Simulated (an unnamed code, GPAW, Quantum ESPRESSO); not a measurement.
# Na3AsBr6: valence-band photoemission, part 6 of 9

What would valence photoemission of Na3AsBr6 look like, and what sets its shape?

unnamed code, Quantum ESPRESSO 7.5 and GPAW 26.7.0; DFT, PBE, plane-wave PAW, default files, scalar-relativistic (the session's first sound run).

So far. Step 4 (With LDA): At this level the gap is 2.38 eV on the path. Step 5 (The same cell in Quantum ESPRESSO): At this level the gap is 2.48 eV on the k-mesh of the self-consistent run, which can miss the band edges.

**7. Projected DOS and spectra**

Level of this step: DFT, PBE, plane waves, ultrasoft GBRV pseudopotentials, scalar-relativistic (Quantum ESPRESSO).

projwfc.x splits the states by atom and shell, which the spectra need, since each shell has its own cross section.

The input, projwfc.in:

```
&projwfc
  prefix = 'pes'
  outdir = './tmp'
  filpdos = 'pes'
  ngauss = 0
  degauss = 0.00735
  DeltaE = 0.05
  Emin = -27.33
  Emax = 14.67
/
```

Run with:

```bash
$ OMP_NUM_THREADS=1 mpirun -n 4 projwfc.x -nk 4 -in projwfc.in > projwfc.out
```

The program printed:

```text
[banner, memory and clock lines left out]
Program PROJWFC v.7.5 starts

          URL

     ./tmp/pes.save/

     IMPORTANT: XC functional enforced from input :
     Exchange-correlation= PBE
                           (   1   4   3   4   0   0   0)
     Any further DFT definition will be discarded
     Please, verify this is what you really want

     G-vector sticks info

     Gaussian broadening (read from input): ngauss,degauss=   0    0.007350

     Calling projwave ....

  Problem Sizes
  natomwfc =           43
  nbnd     =           61
  nkstot   =           16
  npwx     =         9684
  nkb      =          165

     Atomic states used for projection
     (read from pseudopotential files):

     state #   1: atom   1 (Br ), wfc  1 (l=0 m= 1)
     state #   2: atom   1 (Br ), wfc  2 (l=1 m= 1)
     state #   3: atom   1 (Br ), wfc  2 (l=1 m= 2)
     state #   4: atom   1 (Br ), wfc  2 (l=1 m= 3)
     state #   5: atom   2 (Br ), wfc  1 (l=0 m= 1)
     state #   6: atom   2 (Br ), wfc  2 (l=1 m= 1)
     state #   7: atom   2 (Br ), wfc  2 (l=1 m= 2)
     state #   8: atom   2 (Br ), wfc  2 (l=1 m= 3)
     state #   9: atom   3 (Br ), wfc  1 (l=0 m= 1)
     state #  10: atom   3 (Br ), wfc  2 (l=1 m= 1)
     state #  11: atom   3 (Br ), wfc  2 (l=1 m= 2)
     state #  12: atom   3 (Br ), wfc  2 (l=1 m= 3)
     state #  13: atom   4 (Br ), wfc  1 (l=0 m= 1)
     state #  14: atom   4 (Br ), wfc  2 (l=1 m= 1)
     state #  15: atom   4 (Br ), wfc  2 (l=1 m= 2)
     state #  16: atom   4 (Br ), wfc  2 (l=1 m= 3)
     state #  17: atom   5 (Br ), wfc  1 (l=0 m= 1)
     state #  18: atom   5 (Br ), wfc  2 (l=1 m= 1)
     state #  19: atom   5 (Br ), wfc  2 (l=1 m= 2)
     state #  20: atom   5 (Br ), wfc  2 (l=1 m= 3)
     state #  21: atom   6 (Br ), wfc  1 (l=0 m= 1)
     state #  22: atom   6 (Br ), wfc  2 (l=1 m= 1)
     state #  23: atom   6 (Br ), wfc  2 (l=1 m= 2)
     state #  24: atom   6 (Br ), wfc  2 (l=1 m= 3)
     state #  25: atom   7 (As ), wfc  1 (l=0 m= 1)
     state #  26: atom   7 (As ), wfc  2 (l=1 m= 1)
     state #  27: atom   7 (As ), wfc  2 (l=1 m= 2)
     state #  28: atom   7 (As ), wfc  2 (l=1 m= 3)
     state #  29: atom   8 (Na ), wfc  1 (l=0 m= 1)
     state #  30: atom   8 (Na ), wfc  2 (l=1 m= 1)
     state #  31: atom   8 (Na ), wfc  2 (l=1 m= 2)
     state #  32: atom   8 (Na ), wfc  2 (l=1 m= 3)
     state #  33: atom   8 (Na ), wfc  3 (l=0 m= 1)
     state #  34: atom   9 (Na ), wfc  1 (l=0 m= 1)
     state #  35: atom   9 (Na ), wfc  2 (l=1 m= 1)
     state #  36: atom   9 (Na ), wfc  2 (l=1 m= 2)
     state #  37: atom   9 (Na ), wfc  2 (l=1 m= 3)
     state #  38: atom   9 (Na ), wfc  3 (l=0 m= 1)
     state #  39: atom  10 (Na ), wfc  1 (l=0 m= 1)
     state #  40: atom  10 (Na ), wfc  2 (l=1 m= 1)
     state #  41: atom  10 (Na ), wfc  2 (l=1 m= 2)
     state #  42: atom  10 (Na ), wfc  2 (l=1 m= 3)
     state #  43: atom  10 (Na ), wfc  3 (l=0 m= 1)

 k =   0.0000000000  0.0000000000  0.0000000000
==== e(   1) =   -50.77728 eV ====
     psi = 0.499*[#  34]+0.499*[#  39]+0.002*[#  33]
    |psi|^2 = 1.000
==== e(   2) =   -50.77728 eV ====
     psi = 0.500*[#  34]+0.500*[#  39]
    |psi|^2 = 1.000
==== e(   3) =   -49.28658 eV ====
     psi = 0.995*[#  29]
    |psi|^2 = 1.000
==== e(   4) =   -22.67508 eV ====
     psi = 0.167*[#  35]+0.167*[#  36]+0.167*[#  37]+0.167*[#  40]+0.167*[#  41]
          +0.167*[#  42]
    |psi|^2 = 1.000
==== e(   5) =   -22.67508 eV ====
     psi = 0.167*[#  35]+0.167*[#  36]+0.167*[#  37]+0.167*[#  40]+0.167*[#  41]
          +0.167*[#  42]
    |psi|^2 = 1.000
==== e(   6) =   -22.67508 eV ====
     psi = 0.167*[#  35]+0.167*[#  36]+0.167*[#  37]+0.167*[#  40]+0.167*[#  41]
          +0.167*[#  42]
    |psi|^2 = 1.000
==== e(   7) =   -22.67499 eV ====
     psi = 0.167*[#  35]+0.167*[#  36]+0.167*[#  37]+0.167*[#  40]+0.167*[#  41]
          +0.167*[#  42]
    |psi|^2 = 1.000
==== e(   8) =   -22.67499 eV ====
     psi = 0.167*[#  35]+0.167*[#  36]+0.167*[#  37]+0.167*[#  40]+0.167*[#  41]
          +0.167*[#  42]
    |psi|^2 = 1.000
==== e(   9) =   -22.67499 eV ====
     psi = 0.167*[#  35]+0.167*[#  36]+0.167*[#  37]+0.167*[#  40]+0.167*[#  41]
          +0.167*[#  42]
    |psi|^2 = 1.000
==== e(  10) =   -21.21567 eV ====
     psi = 0.333*[#  30]+0.333*[#  31]+0.333*[#  32]
    |psi|^2 = 1.000
==== e(  11) =   -21.21567 eV ====
     psi = 0.333*[#  30]+0.333*[#  31]+0.333*[#  32]
    |psi|^2 = 1.000
==== e(  12) =   -21.21567 eV ====
     psi = 0.333*[#  30]+0.333*[#  31]+0.333*[#  32]
    |psi|^2 = 1.000
==== e(  13) =   -12.99505 eV ====
     psi = 0.150*[#  25]+0.116*[#   1]+0.116*[#   5]+0.116*[#   9]+0.116*[#  13]
          +0.116*[#  17]+0.116*[#  21]+0.063*[#  33]+0.034*[#  38]+0.034*[#  43]
          +0.004*[#   2]+0.004*[#   8]+0.004*[#  12]+0.004*[#  15]+0.004*[#  18]
          +0.004*[#  23]
    |psi|^2 = 1.000
==== e(  14) =   -12.17361 eV ====
     psi = 0.156*[#   1]+0.156*[#   5]+0.156*[#   9]+0.156*[#  13]+0.156*[#  17]
          +0.156*[#  21]+0.021*[#  26]+0.021*[#  27]+0.021*[#  28]
    |psi|^2 = 0.999
==== e(  15) =   -12.17361 eV ====
     psi = 0.156*[#   1]+0.156*[#   5]+0.156*[#   9]+0.156*[#  13]+0.156*[#  17]
          +0.156*[#  21]+0.021*[#  26]+0.021*[#  27]+0.021*[#  28]
    |psi|^2 = 0.999
==== e(  16) =   -12.17361 eV ====
     psi = 0.156*[#   1]+0.156*[#   5]+0.156*[#   9]+0.156*[#  13]+0.156*[#  17]
          +0.156*[#  21]+0.021*[#  26]+0.021*[#  27]+0.021*[#  28]
    |psi|^2 = 0.999
[...]
psi = 0.166*[#   1]+0.166*[#   5]+0.166*[#   9]+0.166*[#  13]+0.166*[#  17]
          +0.166*[#  21]
[...]
psi = 0.166*[#   1]+0.166*[#   5]+0.166*[#   9]+0.166*[#  13]+0.166*[#  17]
          +0.166*[#  21]
[...]
psi = 0.655*[#  25]+0.028*[#   2]+0.028*[#   8]+0.028*[#  12]+0.028*[#  15]
          +0.028*[#  18]+0.028*[#  23]+0.025*[#   1]+0.025*[#   5]+0.025*[#   9]
          +0.025*[#  13]+0.025*[#  17]+0.025*[#  21]+0.018*[#  33]+0.002*[#  38]
          +0.002*[#  43]
[...]
psi = 0.102*[#  26]+0.102*[#  27]+0.102*[#  28]+0.086*[#   2]+0.086*[#   8]
          +0.086*[#  12]+0.086*[#  15]+0.086*[#  18]+0.086*[#  23]+0.013*[#   3]
          +0.013*[#   4]+0.013*[#   6]+0.013*[#   7]+0.013*[#  10]+0.013*[#  11]
          +0.013*[#  14]+0.013*[#  16]+0.013*[#  19]+0.013*[#  20]+0.013*[#  22]
          +0.013*[#  24]+0.004*[#   1]+0.004*[#   5]+0.004*[#   9]+0.004*[#  13]
          +0.004*[#  17]+0.004*[#  21]
[...]
psi = 0.102*[#  26]+0.102*[#  27]+0.102*[#  28]+0.086*[#   2]+0.086*[#   8]
          +0.086*[#  12]+0.086*[#  15]+0.086*[#  18]+0.086*[#  23]+0.013*[#   3]
[...]
+0.005*[#  38]+0.005*[#  43]+0.001*[#  25]
[...]
+0.156*[#  21]+0.020*[#  26]+0.020*[#  27]+0.020*[#  28]
[...]
+0.156*[#  21]+0.020*[#  26]+0.020*[#  27]+0.020*[#  28]
[...]
+0.009*[#  15]+0.009*[#  18]+0.009*[#  23]
[...]
+0.009*[#  15]+0.009*[#  18]+0.009*[#  23]
[...]
+0.002*[#  13]+0.002*[#  17]+0.002*[#  21]
[...]
+0.015*[#  15]+0.015*[#  18]+0.015*[#  23]
[...]
+0.015*[#  15]+0.015*[#  18]+0.015*[#  23]
[...]
+0.010*[#  15]+0.010*[#  18]+0.010*[#  23]
[...]
+0.010*[#  15]+0.010*[#  18]+0.010*[#  23]
[...]
+0.002*[#  15]+0.002*[#  18]+0.002*[#  23]
[...]
+0.002*[#  12]+0.002*[#  15]+0.002*[#  18]+0.002*[#  23]
[...]
+0.003*[#   9]+0.003*[#  13]+0.003*[#  17]+0.003*[#  21]
[...]
k =  -0.3535533906 -0.3535533906  0.3535533906
[...]
psi = 0.500*[#  34]+0.500*[#  39]
[...]
psi = 0.500*[#  34]+0.500*[#  39]
[...]
psi = 0.996*[#  29]
[...]
psi = 0.002*[#  25]
[...]
psi = 0.003*[#  38]+0.003*[#  43]
[...]
k =   0.2357022604  0.0000000000 -0.0000000000
[...]
psi = 0.500*[#  34]+0.500*[#  39]
[...]
psi = 0.996*[#  29]
[...]
psi = 0.003*[#  38]+0.003*[#  43]
[...]
psi = 0.023*[#  38]+0.023*[#  43]
[...]
psi = 0.002*[#  33]+0.002*[#  25]+0.001*[#  38]+0.001*[#  43]
[...]
k =   0.3535533906  0.1178511302 -0.1178511302
[...]
psi = 0.499*[#  34]+0.499*[#  39]
[...]
psi = 0.500*[#  34]+0.500*[#  39]
[...]
psi = 0.996*[#  29]
[...]
psi = 0.006*[#  38]+0.006*[#  43]
[...]
psi = 0.006*[#  33]+0.002*[#  26]+0.002*[#  27]+0.002*[#  28]
[...]
psi = 0.001*[#  38]+0.001*[#  43]
[...]
psi = 0.006*[#  33]+0.002*[#  26]+0.002*[#  27]+0.002*[#  28]
[...]
psi = 0.010*[#  33]+0.001*[#  25]
[...]
k =  -0.2357022604 -0.4714045208  0.4714045208
[...]
psi = 0.500*[#  34]+0.500*[#  39]
[...]
psi = 0.500*[#  34]+0.500*[#  39]
[...]
psi = 0.997*[#  29]
[...]
psi = 0.333*[#  30]+0.333*[#  31]+0.333*[#  32]
[...]
+0.010*[#  15]+0.010*[#  18]+0.010*[#  23]
[...]
+0
[... cut ...]
]+0.004*[#  23]
[...]
+0.006*[#  19]+0.006*[#  20]+0.006*[#  22]+0.006*[#  24]
[...]
psi = 0.001*[#  26]+0.001*[#  27]+0.001*[#  28]
[...]
psi = 0.001*[#  26]+0.001*[#  27]+0.001*[#  28]
[...]
psi = 0.025*[#  38]+0.025*[#  43]
[...]
psi = 0.010*[#  38]+0.010*[#  43]
[...]
+0.006*[#  13]+0.006*[#  17]+0.006*[#  21]+0.005*[#  25]
[...]
+0.001*[#  12]+0.001*[#  15]+0.001*[#  18]+0.001*[#  23]
[...]
+0.001*[#  12]+0.001*[#  15]+0.001*[#  18]+0.001*[#  23]
[...]
psi = 0.001*[#  33]
[...]
psi = 0.026*[#  33]+0.002*[#  25]
[...]
k =  -0.1178511302 -0.5892556510  0.5892556510
[...]
psi = 0.500*[#  34]+0.500*[#  39]
[...]
psi = 0.500*[#  34]+0.500*[#  39]
[...]
psi = 0.997*[#  29]
[...]
+0.167*[#  42]
[...]
psi = 0.333*[#  30]+0.333*[#  31]+0.333*[#  32]
[...]
psi = 0.333*[#  30]+0.333*[#  31]+0.333*[#  32]
[...]
psi = 0.333*[#  30]+0.333*[#  31]+0.333*[#  32]
[...]
+0.004*[#  43]
[...]
+0.006*[#  38]+0.006*[#  43]
[...]
+0.009*[#  43]
[...]
+0.156*[#  21]+0.020*[#  26]+0.020*[#  27]+0.020*[#  28]
[...]
+0.166*[#  21]
[...]
+0.024*[#  15]+0.024*[#  18]+0.024*[#  23]+0.002*[#  33]
[...]
+0.003*[#  13]+0.003*[#  17]+0.003*[#  21]
[...]
+0.005*[#  17]+0.005*[#  21]
[...]
+0.005*[#  17]+0.005*[#  21]
[...]
+0.002*[#  43]+0.001*[#  29]
[...]
+0.001*[#  13]+0.001*[#  17]+0.001*[#  21]
[...]
+0.014*[#  15]+0.014*[#  18]+0.014*[#  23]
[...]
+0.004*[#  33]
[...]
+0.050*[#  20]+0.050*[#  22]+0.050*[#  24]
[...]
+0.049*[#  20]+0.049*[#  22]+0.049*[#  24]
[...]
+0.003*[#  25]
[...]
+0.020*[#  15]+0.020*[#  18]+0.020*[#  23]
[...]
+0.003*[#  28]
[...]
+0.001*[#  27]+0.001*[#  28]
[...]
+0.002*[#  28]
[...]
+0.004*[#  15]+0.004*[#  18]+0.004*[#  23]
[...]
+0.083*[#  22]+0.083*[#  24]
[...]
psi = 0.163*[#  25]+0.132*[#   2]+0.132*[#   8]+0.132*[#  12]+0.132*[#  15]
[...]
+0.001*[#  38]+0.001*[#  43]
[...]
psi = 0.179*[#  26]+0.179*[#  27]+0.179*[#  28]+0.046*[#   2]+0.046*[#   8]
[...]
psi = 0.184*[#  26]+0.184*[#  27]+0.184*[#  28]+0.054*[#   2]+0.054*[#   8]
[...]
+0.003*[#  22]+0.003*[#  24]
[...]
psi = 0.179*[#  26]+0.179*[#  27]+0.179*[#  28]+0.055*[#   2]+0.055*[#   8]
[...]
==== e(  41) =     5.64283 eV ====
     psi = 0.353*[#  38]+0.353*[#  43]+0.038*[#  33]+0.010*[#   3]+0.010*[#   4]
[...]
+0.007*[#  21]+0.005*[#  26]+0.005*[#  27]+0.005*[#  28]+0.001*[#   2]
          +0.001*[#   8]+0.001*[#  12]+0.001*[#  15]+0.001*[#  18]+0.001*[#  23]

    |psi|^2 = 0.932
==== e(  42) =     5.85922 eV ====
     psi = 0.417*[#  38]+0.417*[#  43]+0.008*[#   3]+0.008*[#   4]+0.008*[#   6]
          +0.008*[#   7]+0.008*[#  10]+0.008*[#  11]+0.008*[#  14]+0.008*[#  16]
          +0.008*[#  19]+0.008*[#  20]+0.008*[#  22]+0.008*[#  24]
    |psi|^2 = 0.936
==== e(  43) =     6.87022 eV ====
     psi = 0.196*[#  33]+0.036*[#  38]+0.036*[#  43]+0.004*[#   2]+0.004*[#   8]
          +0.004*[#  12]+0.004*[#  15]+0.004*[#  18]+0.004*[#  23]+0.003*[#  26]
          +0.003*[#  27]+0.003*[#  28]+0.003*[#   1]+0.003*[#   5]+0.003*[#   9]
          +0.003*[#  13]+0.003*[#  17]+0.003*[#  21]+0.001*[#   3]+0.001*[#   4]
          +0.001*[#   6]+0.001*[#   7]+0.001*[#  10]+0.001*[#  11]+0.001*[#  14]
          +0.001*[#  16]+0.001*[#  19]+0.001*[#  20]+0.001*[#  22]+0.001*[#  24]

    |psi|^2 = 0.338
==== e(  44) =     7.62061 eV ====
     psi = 0.042*[#  33]+0.002*[#  38]+0.002*[#  43]+0.001*[#   2]+0.001*[#   8]
          +0.001*[#  12]+0.001*[#  15]+0.001*[#  18]+0.001*[#  23]
    |psi|^2 = 0.066
==== e(  45) =     7.88380 eV ====
     psi = 0.003*[#  26]+0.003*[#  27]+0.003*[#  28]
    |psi|^2 = 0.016
==== e(  46) =     8.14321 eV ====
     psi = 0.009*[#  38]+0.009*[#  43]+0.008*[#  33]
    |psi|^2 = 0.031
==== e(  47) =     8.33441 eV ====
     psi = 0.001*[#  33]
    |psi|^2 = 0.008
==== e(  48) =     8.70361 eV ====

    |psi|^2 = 0.007
==== e(  49) =
```

This step gave:

```yaml
gap_from_the_dos_mesh: 2.483 eV
share_of_occupied_states_in_no_projected_shell: 0.0037 of the occupied states in the window
```

(Continued in part 7 of 9.)

[Logs are printed without paths, hosts, clocks, repeated set-up lines and the standing remarks that a program may print on its own settings, such as how far it seeks lower states.]

[Hosts, paths, dates, database ids (printed as entryN), source tags and the programs' standing remarks are cut or masked in the printed files.]

[Maps of the electrostatic potential energy from the unnamed code leave out the sawtooth potential of an applied field or a dipole correction, so their vacuum need not be flat; work functions include it.]

[Peak lists hold at most the 14 tallest peaks of each spectrum; further lines can be left out.]
